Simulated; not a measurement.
# The stack of 1T-SnS2 under 1T-PbBr2, shifted by two thirds of the diagonal under a gate, part 3 of 3

How does the stack of 1T-SnS2 under 1T-PbBr2, shifted by two thirds of the diagonal take up charge from its gate?

Plane-wave DFT, r2SCAN-D4, built-in PAW.

So far. Step 7 (Gated layer, added electrons -8×10¹³ per cm²): Against the uncharged case this takes -5.31 V.

**8. Gated layer, added electrons 15×10¹³ per cm²**

input.yaml

```yaml
crystal:
  lattice:
    - [3.8551692071, 0.0, 0.0]
    - [-1.9275846036, 3.3386744692, 0.0]
    - [0.0, 0.0, 48.5360081257]
  atoms:
    - { symbol: S, position: [0.6666666667, 0.3333333333, 0.391461942] }
    - { symbol: Sn, position: [0.0, 0.0, 0.4201879896] }
    - { symbol: S, position: [0.3333333333, 0.6666666667, 0.4489064252] }
    - { symbol: Br, position: [0.3333333333, 0.6666666667, 0.5265307075] }
    - { symbol: Pb, position: [0.6666666667, 0.3333333333, 0.5675392298] }
    - { symbol: Br, position: [0.0, 0.0, 0.608538058] }
  periodic: [true, true, false]
  symmetry: { detect: true }
total_charge: -0.193067
kpoints:
  mp_grid: { grid: [36, 36, 1] }
  band_path:
    path: [[0, 0, 0], [0.5, 0, 0], [0.33333333, 0.33333333, 0], [0, 0, 0]]
    npoints: 16
hamiltonian:
  xc: r2scan
  dispersion: d4
scf:
  occupations: { method: fermi_dirac, width: 0.05 }
  convergence: { dr2_threshold: 1.0e-10 }
output:
  forces: true
  eigenvalues: true
  dos: { projected: true, e_range: [-3, 3], de: 0.01 }
  write_potential: true
  write_density: true
  volumetric_format: npy
  elf: true
external_charges:
  - { charge: 0, barrier: 10, axis: 3, height: 32.036, sigma: 0.25 }
  - { charge: 0.193067, axis: 3, height: 33.536, sigma: 0.33 }
```

Launch:

```
$ dft run input.yaml --threads 8 --pin off --max-ram 12288MiB --backend cpu --events-out ev --progress --plain --runs-dir out
```

Numbers of over 12 decimals in the logs are rounded to 6 here.

Output:

```text
[...]
Crystal: 6 atoms, lattice volume = 624.714 Å³
Basis set: ecut = 500 eV, 15651 PW (Γ), exchange–correlation on 120×120×1440 points (64 copies of the dense FFT grid, shifted against one another)
Bands: 34, of which v1, the nominal top of the filled ones, is band 27 counted from 1 (26 counted from 0)
Symmetry: 6 space group operations
[...]
k-points: 127 of 1296 (time reversal used)
[...]
--- Band table (eV; the first three rows and the last of 127) ---
  k-point 0: bands = [... 23 lower, -3.0430, -2.6692, -2.6692, -2.5476, -0.1881, 0.6037, 1.5451, 2.4466, ... 3 higher]
  k-point 1: bands = [... 23 lower, -3.0791, -2.6958, -2.6472, -2.5326, -0.1467, 0.6364, 1.5893, 2.3717, ... 3 higher]
  k-point 2: bands = [... 23 lower, -3.1687, -2.7635, -2.5996, -2.5129, -0.0353, 0.7295, 1.7127, 2.1773, ... 3 higher]
  k-point 126: bands = [... 23 lower, -5.0697, -4.0127, -2.6130, -2.5765, 0.0789, 0.1413, 0.7748, 2.3862, ... 3 higher]
[key lines of the parts left out:]
SCF converged after 22 iterations
Free energy (F): -25361.279416 eV
Fermi energy:    -0.408719 eV
```

Elapsed: 4.4 min, on 8 threads of Arm Neoverse V2, shared host; peak memory 4.2 GiB.

Running mean over a fixed 2.6 Å (it still follows the layers) of the planar mean; beyond a gate it holds the 10 eV model barrier. Table of electron's electrostatic potential energy less the Fermi level by z:

z (Å), electron's electrostatic potential energy less the Fermi level (eV) and a bar from the least value:
```
        4       5.42 #############################
        6       5.42 #############################
        8       5.42 #############################
       10       5.42 #############################
       12       5.42 #############################
       14       5.42 #############################
       16       5.40 #############################
       18       1.47 ####################
       20      -4.49 #######
       22      -1.94 #############
       24       2.47 #######################
       26      -5.88 ####
       28      -7.58 
       30      -3.64 #########
       32       4.27 ###########################
       34       5.81 ##############################
       36       5.40 #############################
       38       5.40 #############################
       40       5.40 #############################
       42       5.40 #############################
       44       5.40 #############################
```

Against the uncharged case this takes +10.53 V.

**9. Gated layer, added electrons -15×10¹³ per cm²**

input.yaml: that of step 8 with these lines changed.

```diff
@@ -14,3 +14,3 @@
   symmetry: { detect: true }
-total_charge: -0.193067
+total_charge: 0.193067
 kpoints:
@@ -36,2 +36,2 @@
   - { charge: 0, barrier: 10, axis: 3, height: 32.036, sigma: 0.25 }
-  - { charge: 0.193067, axis: 3, height: 33.536, sigma: 0.33 }
+  - { charge: -0.193067, axis: 3, height: 33.536, sigma: 0.33 }
```

Output:

```text
[...]
Crystal: 6 atoms, lattice volume = 624.714 Å³
Basis set: ecut = 500 eV, 15651 PW (Γ), exchange–correlation on 120×120×1440 points (64 copies of the dense FFT grid, shifted against one another)
Bands: 33, of which v1, the nominal top of the filled ones, is band 27 counted from 1 (26 counted from 0)
Symmetry: 6 space group operations
[...]
k-points: 127 of 1296 (time reversal used)
[...]
k-point 0: bands = [... 23 lower, -12.0511, -11.5709, -11.5709, -11.0715, -9.6138, -7.9250, -6.9775, -6.3042, ... 2 higher]
  k-point 1: bands = [... 23 lower, -12.0229, -11.6065, -11.5755, -11.0467, -9.5744, -7.8809, -6.9465, -6.3115, ... 2 higher]
  k-point 2: bands = [... 23 lower, -11.9957, -11.7028, -11.5890, -10.9891, -9.4684, -7.7576, -6.8585, -6.3250, ... 2 higher]
  k-point 126: bands = [... 23 lower, -12.7456, -12.0494, -11.9924, -11.5954, -8.6921, -7.5174, -7.4917, -5.2528, ... 2 higher]
[key lines of the parts left out:]
SCF converged after 27 iterations
Free energy (F): -25359.198774 eV
Fermi energy:    -10.883320 eV
```

Run time: 6.1 min. Hardware: 8 threads; peak memory 4.2 GiB; 49 min of CPU time.

The density of states has structure finer than the step of the table below, so its rows give means over 0.2 eV, whole bins alone (the curve runs from -3 to 1.99 eV). Peaks (eV: height): -2.62: 8.82, -2.47: 13.7, -1.95: 25.0, -1.32: 10.7, -1.03: 15.2, -0.97: 13.5, 1.98: 5.65.

The density of states by energy, zero at the Fermi level; means over each step:

energy (eV), density of states (states/eV a cell) and a bar:
```
     -2.8        4.6 #############
     -2.6        5.8 ################
     -2.4        5.5 ###############
     -2.2        3.4 #########
     -2.0        9.5 ###########################
     -1.8        5.2 ###############
     -1.6        4.4 ############
     -1.4        7.6 #####################
     -1.2        8.9 #########################
     -1.0       10.8 ##############################
     -0.8        4.2 ############
     -0.6        3.3 #########
     -0.4        1.6 #####
     -0.2        1.5 ####
      0.0        1.9 #####
      0.2        0.0 
      0.4        0.0 
      0.6        0.0 
      0.8        0.0 
      1.0        0.4 #
      1.2        0.9 ###
      1.4        1.2 ###
      1.6        1.5 ####
      1.8        2.6 #######
```

Against the uncharged case this takes -9.45 V.

**10. The series together**

This step: plane-wave DFT, r2SCAN-D4, built-in PAW; charging by gates.

The potential behind each gate is read from every run and counted from the uncharged case.

Voltage on the gate against the layer's Fermi level, from the uncharged case. Gate voltage against added electrons:

| added electrons (10¹³ per cm²) | gate voltage (V) |
| --- | --- |
| -15.0 | -9.45 |
| -8.0 | -5.31 |
| -3.0 | -2.36 |
| 0.0 | 0 |
| 3.0 | 3.42 |
| 8.0 | 6.64 |
| 15.0 | 10.5 |

Charge step over voltage step between neighbouring densities. The total capacitance by added electrons:

```
added electrons (10¹³ per cm²)  total capacitance (µF/cm²)
                        -11.50                        2.71
                         -5.50                        2.71
                         -1.50                        2.04
                          1.50                        1.41
                          5.50                        2.49
                         11.50                        2.88
```

Work function of the face away from the gate. Work function of the far face against added electrons:

```csv
added electrons (1e13 /cm²),work function of the far face (eV)
-15.0,6.39
-8.0,6.50
-3.0,6.57
0.0,6.04
3.0,5.43
8.0,5.42
15.0,5.42
```

By hand: 10¹³ electrons per cm² are 0.001 e/Å², which by Gauss's law end a field of 0.181 V/Å. At 15×10¹³ holes per cm² the field towards a gate is 2.714 V/Å, which over the 4 Å from the outer atoms would drop 10.86 V; the run needs 9.45 V.

**11. Varying the input**

This step: plane-wave DFT, r2SCAN-D4, built-in PAW.

An input spoilt on purpose, to show how the run answers: it repeats the earlier run at 3 × 10¹³ added electrons per cm² with basis.ecutrho_ratio to 0, and scf.max_iter set to 75.

input.yaml, the sections that differ from step 9:

```yaml
total_charge: -0.038613
kpoints:
  mp_grid: { grid: [36, 36, 1] }
scf:
  occupations: { method: fermi_dirac, width: 0.05 }
  convergence: { dr2_threshold: 1.0e-10 }
  max_iter: 75
output:
  forces: true
  eigenvalues: true
  write_potential: true
  write_density: true
  volumetric_format: npy
external_charges:
  - { charge: 0, barrier: 10, axis: 3, height: 32.036, sigma: 0.25 }
  - { charge: 0.038613, axis: 3, height: 33.536, sigma: 0.33 }
basis:
  ecutrho_ratio: 0
# crystal, hamiltonian: as in step 9
```

Output:

```text
Error: invalid value for `basis.ecutrho_ratio`: must be in [1, 1024]; got 0
```

The job ended after 0.14 s (8 threads; peak memory 0.1 GiB).

The input was rejected at the start.

The program's message: “Error: invalid value for `basis.ecutrho_ratio`: must be in [1, 1024]; got 0”

The fault put into the input: a density cutoff under four times the waves'.

**12. A changed input: scf.convergence.dr2_threshold = 1e-11**

Another changed input: it repeats the earlier run at 3 × 10¹³ added electrons per cm² with scf.convergence.dr2_threshold from 1e-10 to 1e-11.

input.yaml: that of step 11 with these lines changed.

```diff
@@ -22,4 +22,3 @@
   occupations: { method: fermi_dirac, width: 0.05 }
-  convergence: { dr2_threshold: 1.0e-10 }
-  max_iter: 75
+  convergence: { dr2_threshold: 1.0e-11 }
 output:
@@ -33,3 +32 @@
   - { charge: 0.038613, axis: 3, height: 33.536, sigma: 0.33 }
-basis:
-  ecutrho_ratio: 0
```

Output:

```text
[...]
Crystal: 6 atoms, lattice volume = 624.714 Å³
Basis set: ecut = 500 eV, 15651 PW (Γ), exchange–correlation on 120×120×1440 points (64 copies of the dense FFT grid, shifted against one another)
Bands: 34, of which v1, the nominal top of the filled ones, is band 27 counted from 1 (26 counted from 0)
Symmetry: 6 space group operations
[...]
k-points: 127 of 1296 (time reversal used)
[...]
SCF iter   1: F=—  HF=-25361.618409 eV  |F-HF|=—  |Δ(HF+E_count)|=         —  Δρ=4.52e-3  dr2=1.92e0  dr2_τ=2.27e-2  ethr=1.77e-3  ⟨swp⟩=21.7  Hψ=41321  notcnv=0
[...]
SCF iter  17: F=-25361.420043 eV  HF=-25361.420043 eV  |F-HF|=2.47e-10  |Δ(HF+E_count)|=  4.00e-11  Δρ=1.25e-8  dr2=2.55e-12  dr2_τ=5.59e-14  ethr=1.00e-12  ⟨swp⟩=24.3  Hψ=35062  notcnv=0
SCF 1 converged in 17 iterations: F = -25361.420043 eV  dr2 = 2.55e-12
[...]
SCF converged after 17 iterations
Free energy (F): -25361.420043 eV
[...]
Internal energy: -25361.415960 eV  (E = F + TS)
E sigma→0 (E₀):  -25361.418002 eV
Entropy (-TS):   -0.004083 eV (-0.681 meV/atom)
Fermi energy:    -3.969093 eV
[...]
--- Forces (eV/Å), atoms and charges each counted from 1 ---
  atom   1  S      0.00000000    -0.00000000     0.01265661
  atom   2  Sn    -0.00000000     0.00000000    -0.09209764
  atom   3  S     -0.00000000     0.00000000     0.09451137
  atom   4  Br    -0.00000000     0.00000000     0.10800646
  atom   5  Pb    -0.00000000     0.00000000    -0.27056225
  atom   6  Br     0.00000000    -0.00000000     0.04484641
  external charge   1     0.00000000     0.00000000     0.11309611
  external charge   2     0.00000000     0.00000000    -0.01047734
  max |Σ_I F_I| component, the external charges' with the atoms': 2.03e-5 eV/Å
--- Band table (eV; the first three rows and the last of 127) ---
  k-point 0: bands = [... 23 lower, -6.5914, -6.2193, -6.2193, -6.0470, -3.7249, -2.4471, -2.0040, -0.7311, ... 3 higher]
  k-point 1: bands = [... 23 lower, -6.6276, -6.2418, -6.1972, -6.0348, -3.6840, -2.4147, -1.9599, -0.7941, ... 3 higher]
  k-point 2: bands = [... 23 lower, -6.6594, -6.3056, -6.1493, -6.0149, -3.5740, -2.3223, -1.8365, -0.9661, ... 3 higher]
  k-point 126: bands = [... 23 lower, -8.3022, -7.0933, -6.1473, -6.1248, -3.0177, -2.9708, -2.7585, -0.6913, ... 3 higher]
```

Elapsed: 2.3 min, on 8 threads; peak memory 4.2 GiB; 18 min of CPU time.

Numbers from this step:

* energy at zero smearing: -25361.4180 eV
* potential beyond the upper barrier and gate, less the barrier, from the Fermi level: 2.511 eV

Force by atom:

```
atom  x (eV/Å)  y (eV/Å)  z (eV/Å)   size
  S1     0.000     0.000     0.013  0.013
 Sn2     0.000     0.000    -0.092  0.092
  S3     0.000     0.000     0.095  0.095
 Br4     0.000     0.000     0.108  0.108
 Pb5     0.000     0.000    -0.271  0.271
 Br6     0.000     0.000     0.045  0.045
```

| quantity | this run | earlier run | difference |
| --- | --- | --- | --- |
| potential beyond the upper barrier and gate, less the barrier, from the Fermi level (eV) | 2.511 | 2.511 | 0 |

Nothing in the table moves by 0.01 in its unit. The run took 17 SCF cycles against 16.

**13. What came out**

| Item | Value |
| --- | --- |
| gap with uncharged gates | 1.34 eV |
| gate voltage at 15×10¹³ holes per cm² | -9.45 V |
| gate voltage at 15×10¹³ electrons per cm² | +10.53 V |
| total capacitance near 11.5×10¹³ holes per cm² | 2.71 µF/cm² |

What this shows: Putting 15×10¹³ holes per cm² on the layer takes -9.45 V on the gate; how far the Fermi level moves against the bands is taken for single layers without spin and with an even electron count alone. Between the first holes and the first electrons the voltage runs over 5.78 V: the drop across the plates for that charge, plus the way of the Fermi level through the region of the 1.34 eV gap. The zero of the voltage lies where the smearing puts the uncharged Fermi level. Plates 4 Å apart would give 2.21 µF/cm² in vacuum; the computed total runs from 1.4 to 2.88 µF/cm². A value over that of the plates means that the screening charge has its centre outside the outer atoms; a low density of states works the other way. Few carriers sample few k-points, so the slopes at the lowest densities depend on the mesh and on the temperature. The gates are charged sheets behind model barriers, not atoms. Spin-orbit coupling is left out, which matters for the bands of elements this heavy.

[Logs are printed without paths, hosts, clocks, repeated set-up lines and the standing remarks that a program may print on its own settings, such as how far it seeks lower states.]

[Hosts, paths, dates, database ids (printed as entryN), source tags and the programs' standing remarks are cut or masked in the printed files.]

[Maps of the electrostatic potential energy from the program leave out the sawtooth potential of an applied field or a dipole correction, so their vacuum need not be flat; planar profiles and work functions include it.]

[The density of states shown here was stored with 400 of the rows of the run's finer table, so its peaks can read low, often by over a quarter, or be missed, and its means over a window can be off by a tenth or more.]
